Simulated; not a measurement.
# Random alloy of the zinc-blende GaAs-AlAs line, x = 0.75 (64 atoms): relaxation and levels of theory

Which bonds does the relaxation leave, and how do the Kohn-Sham gap, forces and pressure change with k-mesh and functional?

Calculated with an electronic-structure code: Kohn-Sham DFT, PBE, PAW (set soft_2), plane waves; cutoff 420 eV, Γ point, fermi-dirac smearing of 0.025 eV.

**The cell**

The cell holds 64 atoms: 8 Ga, 32 As and 24 Al. Cell: a = 11.470 Å, b = 11.470 Å, c = 11.470 Å, α = 90.0°, β = 90.0°, γ = 90.0°. It derives from GaAs (zinc-blende GaAs-AlAs) and AlAs, repeated 2×2×2. Zinc-blende GaAs-AlAs: 64 atoms, 24 of 32 Ga sites given to Al at random, cell and internal coordinates interpolated linearly between the end members (Vegard's rule); not relaxed, displaced by a Gaussian of 0.02 Å. Lattice constants are starting values near those of PBE.

Cell and atoms were relaxed with PBE. The walk converged after 3 steps by the program's count, with a largest force component of 0.00580 eV/Å; it began at an r.m.s. force component of 0.22 eV/Å. The edges went from 11.470, 11.470, 11.470 to 11.475, 11.474, 11.475 Å, and the volume from 23.578 to 23.607 Å³ an atom (+0.1 %).

The input of the reference single point:

```yaml
crystal:
  lattice:
    - [11.47516, -0.00044, 0.00054]
    - [-0.00044, 11.47411, -0.00051]
    - [0.00054, -0.00051, 11.47471]
  atoms:
    - { symbol: Ga, position: [0.00017, 0.00029, 9.0e-05] }
    - { symbol: As, position: [0.12511, 0.12535, 0.12591] }
    - { symbol: Al, position: [0.99996, 0.25052, 0.25015] }
    - { symbol: As, position: [0.12514, 0.37517, 0.37511] }
    [... 58 atom lines left out ...]
    - { symbol: Al, position: [0.75005, 0.75007, 0.50016] }
    - { symbol: As, position: [0.87457, 0.87483, 0.62546] }
kpoints:
  mp_grid: { grid: [1, 1, 1] }
hamiltonian:
  xc: pbe
scf:
  occupations: { method: fermi_dirac, width: 0.025 }
output:
  forces: true
  stress: true
  populations: true
  dos:
    method: { smearing: { sigma: 0.08 } }
    de: 0.05
    projected: { site_lists: { Al: [Al], As: [As], Ga: [Ga] } }
  eigenvalues: true
  write_density: true
  write_potential: true
  volumetric_format: npy
```

**Bonds after relaxation**

Bonds by pair of elements; cutoffs follow the first minimum of g(r), held within bounds set by covalent radii, and pairs that aren't listed don't count as bonded:

```
pair A-B  cutoff (Å)  bonds  mean length (Å)  spread (Å)  shortest (Å)  B about A  A about B
   As-Al        2.88     96             2.48       0.001          2.48          3          4
   As-Ga        2.88     32             2.49       0.001          2.49          1          4
```

How many atoms have how many bonded neighbours:

```
element  mean   4
     Al     4  24
     As     4  32
     Ga     4   8
```

**Levels of theory**

Single points at the relaxed geometry:

```
functional  k-mesh  Kohn-Sham gap (eV)  pressure (GPa)  r.m.s. force component (eV/Å)  SCF cycles     time
       PBE   1×1×1               1.282            0.03                          0.002           8  2.5 min
       PBE   2×2×2               1.294           -0.16                          0.003           8   16 min
     HSE06   1×1×1               2.136           -1.79                          0.013          23   32 min
    r2SCAN   1×1×1               1.801           -2.08                          0.019           9  4.5 min
    PBEsol   1×1×1               1.200           -2.11                          0.027           8  2.1 min
```

The gap is that between the highest filled and lowest empty Kohn-Sham level on the run's k-points. Cutoffs: 420 eV for PBE, HSE06 and PBEsol; 500 eV for r2SCAN. Times come from shared hosts and are rough.

**Findings**

The Kohn-Sham gap is 1.28 eV with PBE on the 1×1×1 mesh and 1.29 eV on 2×2×2. On the 1×1×1 mesh HSE06 changes the gap by +0.85 eV against PBE. Carrying that shift over to the 2×2×2 mesh gives 1.29 + 0.85 = 2.15 eV, an estimate that takes the shift to be alike at all k-points. On the reference's mesh the gap changes with r2SCAN by +0.52 eV and PBEsol by -0.08 eV. Against the reference the pressure changes with HSE06 by -1.8 GPa, r2SCAN by -2.1 GPa and PBEsol by -2.1 GPa; a negative change means a smaller volume than PBE would take. The denser mesh moves the energy by -67.9 meV/atom and the pressure by -0.19 GPa, so the reference mesh, on which the relaxation ran, isn't converged.

Limits: All single points share the geometry relaxed with PBE. One random arrangement of the atoms on their sites. In some runs the program notes that it cut back its work space to fit the memory limit, the exchange threshold is loose for the stress and the SCF threshold is loose for the stress. Spin–orbit coupling is left out; it splits the top valence bands of compounds with Ge, As, Se, Sb or Te and narrows their gaps.

Wall times in the study that this comes from, which may hold more runs than are used here (Al3GaAs4, 64 atoms), all on 4 threads of Intel Xeon at 2.50GHz (Skylake/Cascade Lake), shared host:

| run | level | k-mesh | cutoff | wall time |
| --- | --- | --- | --- | --- |
| SCF | PBE | 1×1×1 | 420 eV | 85 s |
| cell relaxation | PBE | 1×1×1 | 420 eV | 5.8 min |
| SCF and DOS | PBE | 1×1×1 | 420 eV | 2.5 min |
| SCF and DOS | PBE | 2×2×2 | 420 eV | 16 min |
| SCF and DOS | HSE06 | 1×1×1 | 420 eV | 32 min |
| SCF and DOS | r2SCAN | 1×1×1 | 500 eV | 4.5 min |
| SCF and DOS | PBEsol | 1×1×1 | 420 eV | 2.1 min |

[Logs are printed without paths, hosts, clocks, repeated set-up lines and the standing remarks that a program may print on its own settings, such as how far it seeks lower states.]

[Hosts, paths, dates, database ids (printed as entryN), source tags and the programs' standing remarks are cut or masked in the printed files.]
